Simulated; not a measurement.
# Phonon-limited resistivity of TaAs (I4_1md), part 2 of 4

Aim: how strongly do electrons couple to phonons in TaAs (I4_1md), and what resistivity does that give?

DFT PBE, scalar-relativistic, plane waves, PAW.

So far. Step 2 (Relaxing cell and atoms): The largest force is now 0.0031 eV/Å and the largest stress component 0.026 GPa. The relaxed cell has a = 3.462, c = 11.740 Å (conventional setting).

## (3) Relaxing tightly for phonons

Residual forces and stress shift phonon frequencies, so the cell is relaxed again, with tight thresholds and the mesh and smearing of this input.

input.yaml reads:

```yaml
crystal:
  lattice:
    - [-1.7311090197, 1.7311090197, 5.8701057782]
    - [1.7311090197, -1.7311090197, 5.8701057782]
    - [1.7311090197, 1.7311090197, -5.8701057782]
  atoms:
    - { symbol: Ta, position: [0.5001486967, 1.0001486967, 0.5] }
    - { symbol: Ta, position: [0.7501486967, 0.7501486967, 0.0] }
    - { symbol: As, position: [0.0824507233, 0.5824507233, 0.5] }
    - { symbol: As, position: [0.3324507233, 0.3324507233, 0.0] }
kpoints:
  mp_grid: { grid: [12, 12, 12] }
hamiltonian:
  xc: pbe
scf:
  occupations: { method: methfessel_paxton, width: 0.2 }
output:
  forces: true
  stress: true
  eigenvalues: true
relax:
  adjacent_minimum: "off"
  f_tol: 0.001
  max_steps: 60
  cell: { stress_tol: 0.01 }
```

Command:

```sh
$ dft run input.yaml --threads 4 --pin off --max-ram 10240MiB --backend cpu --events-out ev --progress --plain --runs-dir out
```

Numbers of over 12 decimals in the logs are rounded to 6 here.

What it wrote:

```text
[the first part of the log is left out]
  E_vpaw       = 234.453933  (= ΣTr[D̂ρ^β])
  E_aug_tail   = 0.000308  (compensation charges beyond the density's cutoff)
  E_ewald      = -6177.321098
  E_smearing   = 0.001833  (= −TS)
  E_closure    = -0.000000  (closes the sum)
  Σ components = -29578.952772   (vs F -29578.952772, Δ=0.00e0)
--- Forces (eV/Å), atoms counted from 1 ---
  atom   1  Ta     0.00000000    -0.00000000    -0.00007336
  atom   2  Ta    -0.00000000    -0.00000000    -0.00007336
[...]
P = ⅓ Tr σ = -0.0008 GPa (-0.008 kbar)
--- Band table (eV; the first three rows and the last of 163) ---
[...]
--- Relaxed structure (3 steps of the walk, 2 accepted, 1 SCFs on fresh bases) ---
[...]
cell:  # Å, volume = 70.3653 Å³
    - [-1.731161, 1.731161, 5.869802]
    - [1.731161, -1.731161, 5.869802]
    - [1.731161, 1.731161, -5.869802]
  atoms:
    - { symbol: Ta, position: [0.500163, 1.000163, 0.500000] }
    - { symbol: Ta, position: [0.750163, 0.750163, 0] }
    - { symbol: As, position: [0.082437, 0.582437, 0.500000] }
    - { symbol: As, position: [0.332437, 0.332437, 0] }
```

Elapsed: 29 s, on 4 threads of Arm Neoverse V2, shared host; peak memory 0.6 GiB; 1.9 min of CPU time.

Little changed from the start: no atom moved by 0.005 Å and no cell edge by 0.1 %.

This step gave:

```
pressure : -7.75e-4 GPa
```

The largest force is now 7.3e-5 eV/Å and the largest stress component 0.0017 GPa, small enough for phonons.

## (4) Phonons: q 2×2×2, k 6×6×6

Couplings are defined for a stable lattice alone, so phonons come first.

input.yaml reads:

```yaml
crystal:
  lattice:
    - [-1.7311612061, 1.7311612061, 5.8698017155]
    - [1.7311612061, -1.7311612061, 5.8698017155]
    - [1.7311612061, 1.7311612061, -5.8698017155]
  atoms:
    - { symbol: Ta, position: [0.5001625899, 1.0001625899, 0.5] }
    - { symbol: Ta, position: [0.7501625899, 0.7501625899, 0.0] }
    - { symbol: As, position: [0.0824368301, 0.5824368301, 0.5] }
    - { symbol: As, position: [0.3324368301, 0.3324368301, 0.0] }
kpoints:
  mp_grid: { grid: [6, 6, 6] }
hamiltonian:
  xc: pbe
scf:
  occupations: { method: methfessel_paxton, width: 0.2 }
output:
  eigenvalues: true
phonons:
  method: dfpt
  qmesh: [2, 2, 2]
  temperatures: { t_max: 1000, t_step: 50 }
  qpath:
    path:
      - [[0.0, 0.0, 0.0], [0.0, 0.0, 0.5], [0.25, 0.25, 0.25], [0.0, 0.5, 0.0], [0.0, 0.0, 0.0], [0.5, 0.5, -0.5], [0.27174544, 0.72825456, -0.27174544]]
      - [[-0.27174544, 0.27174544, 0.27174544], [0.0, 0.0, 0.0]]
      - [[0.0, 0.0, 0.5], [-0.04349088, 0.04349088, 0.5]]
      - [[0.5, 0.5, -0.04349088], [0.5, 0.5, -0.5]]
    npoints: 10
```

What it wrote:

```text
Warning: phonons: the dynamical matrix that this run interpolates holds no multipole term above the dipole-dipole one, and a site of this crystal is no centre of inversion, so its interpolated transverse optical and acoustic branches and sound speeds can stay off near Gamma, and the density of states and the thermodynamics with them. What a run solves at a wave vector of phonons.qpoints, Gamma apart, where the deck admits one, is free of this, and under fd what a larger phonons.supercell samples
[...]
Crystal: 4 atoms, lattice volume = 70.365 Å³
Basis set: ecut = 420 eV, 1395 PW (Γ), exchange–correlation on 96×96×96 points (8 copies of the dense FFT grid, shifted against one another)
Bands: 34, of which v1, the nominal top of the filled ones, is band 28 counted from 1 (27 counted from 0)
Symmetry: 8 space group operations
k-points: 30 of 216 (time reversal used)
[...]
SCF iter   1: F=—  HF=-29578.934851 eV  |F-HF|=—  |Δ(HF+E_count)|=         —  Δρ=7.69e-3  dr2=3.76e-2  ethr=1.77e-3  ⟨swp⟩=5.0  Hψ=3809  notcnv=0
[...]
SCF iter  10: F=-29578.930420 eV  HF=-29578.930420 eV  |F-HF|=3.64e-12  |Δ(HF+E_count)|=  3.64e-12  S|Δr|=    0.00e0  Δρ=3.44e-8  dr2=8.70e-13  ethr=1.00e-12  ⟨swp⟩=9.3  Hψ=4430  notcnv=0
SCF 1 converged in 10 iterations: F = -29578.930420 eV  dr2 = 8.70e-13
[...]
SCF iter   1: F=—  HF=-29578.930457 eV  |F-HF|=—  |Δ(HF+E_count)|=         —  Δρ=3.41e-7  dr2=1.33e-10  ethr=2.66e-8  ⟨swp⟩=3.5  Hψ=6639  notcnv=0
eigensolver tolerance schedule: the retry pair's looser diagonalisation over-reported the residual by 112074.67 of it (diagonalisation noise at 24.39 of the residual, at the tolerance the schedule requests for it); recorded, not acted on — ethr = c·dr2/N_el stays at c = 1.0e-1
[...]
SCF iter   2: F=—  HF=-29578.930420 eV  |F-HF|=—  |Δ(HF+E_count)|=   3.75e-5  S|Δr|=    0.00e0  Δρ=1.53e-7  dr2=2.45e-11  ethr=1.00e-12  ⟨swp⟩=3.0  Hψ=2598  notcnv=0
[...]
SCF iter   4: F=-29578.930420 eV  HF=-29578.930420 eV  |F-HF|=7.28e-12  |Δ(HF+E_count)|=  3.64e-12  S|Δr|=    0.00e0  Δρ=7.66e-8  dr2=6.50e-12  ethr=1.00e-12  ⟨swp⟩=2.0  Hψ=1746  notcnv=0
SCF 2 converged in 4 iterations: F = -29578.930420 eV  dr2 = 6.50e-12
[...]
k-points: 68 of 216 (irreducible under 2 space group operations, time reversal used)
[...]
SCF iter   6: F=-29578.931296 eV  HF=-29578.931296 eV  |F-HF|=3.27e-11  |Δ(HF+E_count)|=  2.91e-11  Δρ=3.78e-7  dr2=7.31e-11  ethr=1.00e-12  ⟨swp⟩=6.9  Hψ=9024  notcnv=0
SCF 3 converged in 6 iterations: F = -29578.931296 eV  dr2 = 7.31e-11
NSCF: frozen V_eff on 68 k-points
[...]
DFPT response loops at Γ: preconditioner auto → Resta (q_TF=auto, 2.626 Å⁻¹)  ε∞=23.8 (no band partly filled); β = 1.00, the filter's whole step (`scf.mixing.beta` (0.50) is not read by the response loops at its default; to damp them type it under 1.00, their step now; it binds the ground state too); Broyden in place of MSR1
k-points: 476 of 1728 (irreducible under 2 space group operations, time reversal used)
[...]
SCF iter   7: F=-29578.952928 eV  HF=-29578.952928 eV  |F-HF|=7.28e-12  |Δ(HF+E_count)|=    0.00e0  Δρ=1.48e-7  dr2=1.44e-11  ethr=1.00e-12  ⟨swp⟩=8.6  Hψ=54486  notcnv=0
SCF 4 converged in 7 iterations: F = -29578.952928 eV  dr2 = 1.44e-11
[...]
DFPT response loops at q = (0, 0, 0) (fractional): preconditioner auto → Kerker (q_TF=auto, 2.626 Å⁻¹) (partly filled bands, converged f_vac=0.000); β = 1.00, the filter's whole step (`scf.mixing.beta` (0.50) is not read by the response loops under this deck's `scf.mixing.preconditioner`; to damp them name `kerker` or `kerker_dos`, under which they read `scf.mixing.beta`, and type it under 1.00, their step now; both keys bind the ground state too); Broyden in place of MSR1
[...]
SCF converged after 10 iterations
Stability not checked: this state was not tested for a lower state beside it, because cold or Methfessel-Paxton smearing, or corrected tetrahedra, fill the levels in a way that the test cannot read (fill_not_monotonic; see scf.lower_state_search)
Free energy (F): -29578.930420 eV
[...]
Internal energy: -29578.931866 eV  (E = F + TS)
E sigma→0 (E₀):  -29578.930781 eV
Entropy (-TS):   0.001447 eV (0.362 meV/atom)
Fermi energy:    16.823570 eV
Step filling:    the computed levels leave a gap of 0.1064 eV = 0.5 smearing widths at the electron count; against every level under it full and every level over it empty, smearing changes F+E_penalty+E_count by +0.882 meV and its σ→0 estimate by +0.520 meV
[...]
--- Band table (eV; the first three rows and the last of 30) ---
  k-point 0: bands = [... 24 lower, 14.5268, 14.9355, 15.1998, 15.1998, 17.7146, 18.3783, 19.1515, 19.8591, ... 2 higher]
  k-point 1: bands = [... 24 lower, 13.7319, 15.0441, 15.8076, 15.9560, 17.1566, 17.2195, 19.0040, 19.6800, ... 2 higher]
  k-point 2: bands = [... 24 lower, 12.8911, 14.1624, 15.7713, 15.9927, 17.7586, 18.7913, 18.8163, 20.1645, ... 2 higher]
  k-point 29: bands = [... 24 lower, 14.0851, 14.0851, 15.8768, 15.8768, 18.0280, 18.0280, 19.1045, 19.1045, ... 2 higher]
--- Phonons (Γ-DFPT): 6 representative perturbations + reference (Σ response iterations 18) ---
  ASR residual: 5.810e-5 → 0.000e0 eV/Å²; symmetrization residual: 4.382e-6 eV/Å²
  ASR residual per site (eV/Å²): 1.86e-5 1.86e-5 5.81e-5 5.81e-5
  Γ frequencies (cm⁻¹): 0.00 0.00 0.00 118.63 118.63 159.94 223.05 223.05 239.39 239.39 243.55 250.00
--- Phonons (arbitrary-q DFPT): 4 irreducible q on the 2×2×2 mesh ---
  q = [0.0000, 0.0000, 0.0000] (star 1, of the zone-centre solve; hermiticity 5.80e-7, symmetrization 4.19e-13): -0.00 0.00 0.00 118.63 118.63 159.94 223.05 223.05 239.39 239.39 243.55 250.00
  q = [0.0000, 0.0000, -0.5000] (star 2, 6 solved perturbations on 68 of 216 k-point pairs; hermiticity 5.22e-7, symmetrization 3.75e-13): 96.47 96.47 111.19 111.19 143.30 143.30 221.16 221.16 244.67 244.67 268.97 268.97
[...]
sum rule: each row above includes the acoustic sum rule's correction from the zone centre's row sums; it moved no ω² by more than (0.46 cm⁻¹)²
  mesh force constants: q→R imaginary residual 5.90e-18; ASR residual 5.810e-5 → 0.000e0 eV/Å²; symmetrization residual 1.066e-14 eV/Å²
  interpolated dispersion: 94 rows × 12 modes
  density of states and harmonic sums: on the 20×20×26 q-mesh, interpolated from the force constants of a 2×2×2 supercell (no non-analytic term)
  largest difference from the sums on the solved wave vectors: F 7.83e-2 eV, S 1.11e-4 and C_V 3.23e-5 eV/K
  zero-point energy: 0.132528 eV/cell   skipped modes (ω ≤ 0): 3   left out of the sums: 2.40e-5 of the cell's modes: C_V's classical limit lies that fraction below 3 k_B per atom; for a crystal, a wire or a layer, F and S can be off by more, and a phonons.interpolated_qmesh denser along its periods is the remedy for the sampling
```

The job ended after 3.7 min (4 threads; peak memory 1.2 GiB).

Reading the cycles: dr2 is the Hartree energy of the density residual (eV), the measure of convergence; HF is the Harris–Foulkes estimate of the energy, which meets the free energy F at convergence.

This step gave:

```
gap by band count                                                              : 0.1064 eV
metallic on mesh                                                               : no
gap on the k-mesh                                                              : 0.1064 eV
direct gap on mesh                                                             : 0.1747 eV
VBM k                                                                          : 0.1667, -0.5, -0.5
CBM k                                                                          : 0.1667, -0.3333, 0.3333
zero point energy                                                              : 0.1325 eV/cell
share of imaginary modes in the plain interpolation between solved wavevectors : 0
highest frequency, solved or plainly interpolated                              : 273.7 cm⁻¹
Debye temperature (second moment)                                              : 352 K
```

Solved on the 2×2×2 mesh alone; all other wavevectors are interpolated. The phonon branches at the labelled points (cm⁻¹):

| point | branch 1 | branch 2 | branch 3 | branch 4 | branch 9 | branch 10 | branch 11 | branch 12 |
| --- | --- | --- | --- | --- | --- | --- | --- | --- |
| Γ | 0 | 0 | 0 | 119 | 239 | 239 | 244 | 250 |
| halfway | 85 | 86 | 129 | 132 | 228 | 244 | 253 | 268 |
| X | 96 | 96 | 111 | 111 | 245 | 245 | 269 | 269 |
| halfway | 96 | 96 | 112 | 112 | 245 | 245 | 269 | 269 |
| P | 96 | 96 | 113 | 113 | 245 | 245 | 269 | 269 |
| halfway | 102 | 113 | 120 | 123 | 235 | 241 | 256 | 272 |
| N | 97 | 120 | 123 | 146 | 232 | 243 | 249 | 270 |
| halfway | 69 | 91 | 108 | 117 | 235 | 241 | 252 | 258 |
| Γ | 0 | 0 | 0 | 119 | 239 | 239 | 244 | 250 |
| halfway | 38 | 38 | 60 | 114 | 242 | 243 | 243 | 247 |
| M | 59 | 59 | 106 | 106 | 243 | 243 | 246 | 246 |
| halfway | 79 | 87 | 100 | 127 | 234 | 246 | 247 | 256 |
| S | 96 | 105 | 136 | 146 | 233 | 243 | 248 | 269 |
| jump to S0 | 96 | 105 | 136 | 146 | 233 | 243 | 248 | 269 |
| halfway | 75 | 96 | 111 | 120 | 235 | 240 | 253 | 260 |
| Γ | 0 | 0 | 0 | 119 | 239 | 239 | 244 | 250 |
| jump to X | 96 | 96 | 111 | 111 | 245 | 245 | 269 | 269 |
| halfway | 97 | 97 | 112 | 112 | 244 | 244 | 269 | 269 |
| R | 97 | 97 | 113 | 113 | 244 | 244 | 268 | 268 |
| jump to G | 97 | 97 | 113 | 113 | 244 | 244 | 268 | 268 |
| halfway | 97 | 97 | 109 | 109 | 238 | 238 | 257 | 257 |
| M | 59 | 59 | 106 | 106 | 243 | 243 | 246 | 246 |

Lowest modes at the softest wavevector of the mesh. Modes at q = (0.500, 0.500, 0.500), with each element's share of the kinetic energy:

| mode | frequency (cm⁻¹) | Ta % | As % |
| --- | --- | --- | --- |
| 1 | 59.0 | 73 | 27 |
| 2 | 59.0 | 73 | 27 |
| 3 | 105.7 | 73 | 27 |
| 4 | 105.7 | 73 | 27 |
| 5 | 111.6 | 83 | 17 |
| 6 | 111.6 | 83 | 17 |

Displacements in mode 1 (59.0 cm⁻¹), the largest set to 1, in the home cell (x, y, z of the real part, then of the imaginary part):
```
Ta1  1.00  0.04  0.00  0.00  0.04  0.00
Ta2 -0.87  0.04  0.00  0.00  0.05  0.00
As3 -0.83 -0.04  0.00  0.00 -0.05  0.00
As4  0.92 -0.03  0.00  0.00 -0.04  0.00
```

Displacements in mode 3 (105.7 cm⁻¹), the largest set to 1, in the home cell (x, y, z of the real part, then of the imaginary part):
```
Ta1 -0.68 -0.23  0.00 -0.02  0.12  0.00
Ta2 -0.96  0.16  0.00 -0.03 -0.09  0.00
As3  1.00  0.12  0.00  0.03 -0.06  0.00
As4  0.50 -0.24  0.00  0.02  0.13  0.00
```

Among the solved wavevectors the lowest mode, translations apart, is 59 cm⁻¹, so these are real on this k mesh.

[end of part 2 of 4]

[Logs are printed without paths, hosts, clocks, repeated set-up lines and the standing remarks that a program may print on its own settings, such as how far it seeks lower states.]

[Hosts, paths, dates, database ids (printed as entryN), source tags and the programs' standing remarks are cut or masked in the printed files.]
